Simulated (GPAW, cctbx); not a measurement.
## (GaP)3(AlP)3: deformation density and structure factors from DFT

Question: by how much does bonding change the X-ray structure factors of (GaP)3(AlP)3, and what does a routine refinement make of it?

The cell is a (GaP)3(AlP)3 superlattice along [001] of the zinc-blende type, started at the mean lattice constant and relaxed freely, with no substrate. All numbers below are calculated.

**1. Relax the structure**

The density hangs on the geometry, so cell and atoms are relaxed first, with the symmetry held. The cutoff is set higher than for the density because stress converges slowly with plane waves.

Settings: GPAW 26.7.0, PBE, 570 eV, 6×6×2 k-points (along the axes of the calculation cell), Fermi–Dirac width 0.05 eV, BFGS to 0.03 eV/Å.

```text
cell
1.0
     3.896158364    0.000000000    0.000000000
     0.000000000    3.896158364    0.000000000
     0.000000000    0.000000000   16.530000000
Ga P Al
3 6 3
Direct
0.000000000 0.000000000 0.833333333
0.500000000 0.500000000 0.000000000
0.000000000 0.000000000 0.166666667
0.500000000 0.000000000 0.916666667
0.000000000 0.500000000 0.083333333
0.500000000 0.000000000 0.250000000
0.000000000 0.500000000 0.416666667
0.500000000 0.000000000 0.583333333
0.000000000 0.500000000 0.750000000
0.500000000 0.500000000 0.333333333
0.000000000 0.000000000 0.500000000
0.500000000 0.500000000 0.666666667
```

```console
$ OMP_NUM_THREADS=1 mpirun -n 4 gpaw python run.py > gpaw.log
```

```text
BFGS:    0      -58.175851        0.220066
BFGS:    1      -58.177631        0.173670
BFGS:    2      -58.181796        0.091740
BFGS:    3      -58.182598        0.088597
BFGS:    4      -58.186602        0.074362
BFGS:    5      -58.187127        0.069913
BFGS:    6      -58.187784        0.045274
BFGS:    7      -58.188000        0.023506
cell  3.9104 3.9104 16.5769  90.00 90.00 90.00
volume 253.484 A^3, largest force 0.023 eV/A, largest stress 0.10 GPa
```

After 7 steps the volume has changed by +1.0 % and the energy by -0.012 eV; the largest stress left is 0.10 GPa. It took 3.9 min on 4 cores of Arm Neoverse V1 (shared host), peak memory 1.5 GiB.

Relaxed structure: P-4m2 (no. 115), a = 3.9104 Å, b = 3.9104 Å, c = 16.5769 Å, α = 90.00°, β = 90.00°, γ = 90.00°.

```csv
atom,mult.,x,y,z
Ga1,2,0,0,0.8324
Ga2,1,1/2,1/2,0
P1,2,1/2,0,0.9163
P2,2,1/2,0,0.2518
P3,2,0,1/2,0.4170
Al1,2,1/2,1/2,0.3342
Al2,1,0,0,1/2
```

**2. Density and charge transfer**

X-rays see the whole electron density, so the PAW density is rebuilt with its core regions. Subtracting spherical free atoms from the same code cancels the cores and leaves the deformation density Δρ, the part due to bonding.

Settings: PBE, 450 eV, 7×7×2 k-points (along the axes of the calculation cell), Fermi–Dirac width 0.05 eV; primitive cell of 12 atoms.

```console
$ OMP_NUM_THREADS=1 mpirun -n 4 gpaw python run.py > gpaw.log
```

```text
|iter:   1|       0s |  -59.535726 | -0.26 |       |
|iter:   2|       2s |  -59.253928 | -1.97 | -0.80 |
|iter:   3|       3s |  -58.919777 | -1.46 | -0.84 |
...
|iter:   9|      13s |  -58.198872c| -5.85 | -3.16 |
|iter:  10|      15s |  -58.198871c| -6.96 | -3.80 |
|iter:  11|      17s |  -58.198871c| -7.59c| -4.31c|
```

```text
grid (40, 40, 168)  electrons 222.000  moved by bonding 3.158 e
deformation density beyond 0.5 A of the nuclei: max 0.178, min -0.086 e/A^3
atom        x       y       z   Voronoi charge  moment
Ga1    0.0000  0.0000  0.8324      0.199       0.00
Ga2    0.5000  0.5000  0.0000      0.189       0.00
Ga3    0.0000  0.0000  0.1676      0.199       0.00
P 4    0.5000  0.0000  0.9163     -0.189       0.00
P 5    0.0000  0.5000  0.0837     -0.189       0.00
P 6    0.5000  0.0000  0.2518     -0.218       0.00
P 7    0.0000  0.5000  0.4170     -0.247       0.00
P 8    0.5000  0.0000  0.5830     -0.247       0.00
P 9    0.0000  0.5000  0.7482     -0.218       0.00
Al10   0.5000  0.5000  0.3342      0.237       0.00
Al11   0.0000  0.0000  0.5000      0.248       0.00
Al12   0.5000  0.5000  0.6658      0.237       0.00
mean inner potential of superposed free atoms 13.578 V
total magnetic moment 0.000 muB
```

Deformation density in a plane through the shortest contact of the P atom at the origin, in 0.01 e/Å³ (clipped at ±99); x from -1.6 to 4.0 Å, y from 2.4 down to -2.4 Å:

```text
  4   .   .   .  -8  -6  -3  -2  -2  -2  -2  -2  -2  -2  -2  -2
  3  -2   .   .  -7  -5  -3  -2  -2  -2  -2  -2  -2  -2  -2  -2
 -1  -5  -1   2   2   0  -1  -1  -2  -3  -3  -2  -2  -1  -2  -2
 -2  -1   6  14  13   6   2   0  -2  -4  -5  -4  -2  -1  -1  -2
 -1   2   9  16  14   5   3   4   1  -5  -8  -6  -4  -3  -2  -2
 -1   0   2   3   .  -3   5  12   7  -2  -3   .  -5  -6  -4  -2
 -1  -2  -4  -7   .   .  10  18  11   1   .   .  -3  -8  -5  -3
 -1  -1  -1  -3   .  -6   5  12   7  -2  -3   .  -3  -4  -3  -2
 -1   0   2   2  -2  -5   0   3   1  -3  -2   4   8   6   2   0
 -1  -1   1   1   0  -2  -1  -1  -1  -1   3  12  17  12   5   2
 -2  -1  -1  -1  -1  -1  -1  -1  -1   0   3   9  13   6   1   5
 -2  -2  -1  -1  -1  -1  -1  -1  -1  -1  -1  -2   .   .  -1  12
 -2  -2  -2  -1  -1  -1  -1  -1  -1  -1  -2  -6   .   .   .  14
```

Atoms in or within 0.15 Å of the plane: P (3.2, -2.2), P (0.0, 0.0), Al (2.4, 0.0), Al (-0.8, 2.2) Å. Dots mark points within about 0.45 Å of a nucleus; large values next to them are atomic features.

P gains most (-0.22 e) and Al loses most (+0.24 e), in averages over each element's sites, as electronegativity suggests. Such charges fall far short of formal ones, since overlapping free atoms already put density on their neighbours. Along the shortest contact from the P atom at the map's origin, P–Al at 2.39 Å, Δρ is +0.16 e/Å³ at the midpoint and highest, +0.18, 0.96 Å from P (points within 0.5 Å of a nucleus left out): a bond charge, the mark of covalency, pulled towards P. At the midpoints of other shortest contacts it is +0.13 (Ga–P, 2.40 Å) e/Å³. Point values carry grid noise of about 0.01 e/Å³. The run needed 11 iterations, 25 s.

**3. Structure factors**

The Fourier components of Δρ, added to those of the free atoms, give the static X-ray structure factors; the Mott–Bethe relation turns them into the Fourier components V of the potential that fast electrons feel.

```text
static structure factors of the conventional cell: F in electrons, V (Mott-Bethe) in volts
   h  k  l      d  |F| table  |F| free   |F| DFT   change   |V| free  |V| DFT  change %
   0  0  1 16.5769    35.074    35.081    35.069   -0.013     0.425    0.489     15.0
   0  0  2  8.2884     0.368     0.368     0.369    0.002     0.006    0.004        -
   0  0  3  5.5256    17.038    17.019    16.986   -0.033     0.217    0.235      8.5
   0  0  4  4.1442     0.663     0.663     0.663   -0.000     0.009    0.009        -
   1  0  0  3.9104    17.072    17.067    17.032   -0.035     0.258    0.268      3.7
   1  0  1  3.8059     0.174     0.174     0.173   -0.001     0.003    0.003        -
   1  0  2  3.5366    34.450    34.446    34.413   -0.033     0.549    0.558      1.5
   0  0  5  3.3154    33.642    33.637    33.605   -0.032     0.500    0.506      1.3
   1  0  3  3.1920   129.062   129.239   130.152    0.913     5.707    5.508     -3.5
   1  0  4  2.8441    31.108    31.083    31.106    0.023     0.473    0.468     -1.0
   1  1  0  2.7651    40.541    40.442    39.702   -0.741     0.215    0.318     47.6
   0  0  6  2.7628    40.550    40.451    39.720   -0.731     0.217    0.318     46.6
   1  1  1  2.7274    32.136    32.102    32.138    0.037     0.520    0.515     -0.9
   1  1  2  2.6230     0.317     0.317     0.318    0.001     0.005    0.005        -
```

The largest X-ray change is +0.91 e on 103, 0.7 % of |F|. For electrons V goes as (Z − F)/g², so a change of F counts against Z − F, which is small at low angle and wherever the atoms' terms cancel: |V| of 110 moves by +47.6 % (0.21 to 0.32 V) against -1.8 % in |F|. The last three rows still change by up to 0.73 e; the table stops while the angles are still low. The tabulated Hartree–Fock atoms differ from the free DFT atoms by up to 0.18 e, so the choice of reference atom matters too.

**4. Refining ordinary atoms against data with bonding**

Routine crystallography fits spherical atoms. To see the bias, intensities are simulated from tabulated atoms plus the DFT change ΔF, so that bonding alone can misfit (8506 reflections of the full sphere, merged to the counts below, to 0.5 Å, 1 % proportional noise plus counting noise, assumed isotropic U as listed, Δρ smeared by the mean U) and refined with cctbx over different ranges.

| range | data | R1 | GooF | U Ga1 (true 0.0058) | U Ga2 (true 0.0058) | U P1 (true 0.0073) | U P2 (true 0.0073) | largest shift (Å) | Δρ max, min (e/Å³) |
| --- | --- | --- | --- | --- | --- | --- | --- | --- | --- |
| all data | 1276 | 0.0079 | 1.00 | 0.0058 | 0.0058 | 0.0073 | 0.0073 | 0.0002 | 0.26, -0.40 |
| low resolution, d > 0.84 | 308 | 0.0059 | 1.14 | 0.0057 | 0.0056 | 0.0072 | 0.0073 | 0.0005 | 0.11, -0.12 |
| high order, d < 0.75 | 860 | 0.0096 | 0.96 | 0.0058 | 0.0059 | 0.0073 | 0.0074 | 0.0000 | 0.18, -0.32 |
| occupancies free, d > 0.7 | 500 | 0.0061 | 1.07 | 0.0058 | 0.0057 | 0.0073 | 0.0072 | 0.0003 | 0.12, -0.21 |

With all data GooF is 1.00, so at this noise the bonding hardly shows; the top residual peak lies 1.55 Å from Ga and 1.96 Å from P. No U is off by more than 3 s.u. at low resolution. With Ga1 held at 1 and the scale free, the other occupancies refine to Ga2 1.000(0.001), P1 1.001(0.003), P2 1.000(0.003) and P3 1.000(0.003), within three s.u. of full.

**5. Answer**

Bonding moves 3.16 e in the primitive cell of (GaP)3(AlP)3 and changes the structure factors of the conventional cell in the table above by at most 0.91 e (103, 0.7 %), and among reflections above 2 % of the strongest by up to 1.8 % (110). The shortest bond, P–Al, has Δρ = +0.16 e/Å³ at its midpoint, a covalent bond charge. With all data GooF is 1.00, so at this noise the bonding hardly shows. Limits: static density, frozen cores, no spin–orbit coupling.

[Outputs are excerpts: Python notices, other lines and further rows are left out; steps that failed or that the build refused (PBEsol, TPSS) are not shown.]

[Logs are printed without paths, hosts, clocks, repeated set-up lines and the standing remarks that a program may print on its own settings, such as how far it seeks lower states.]
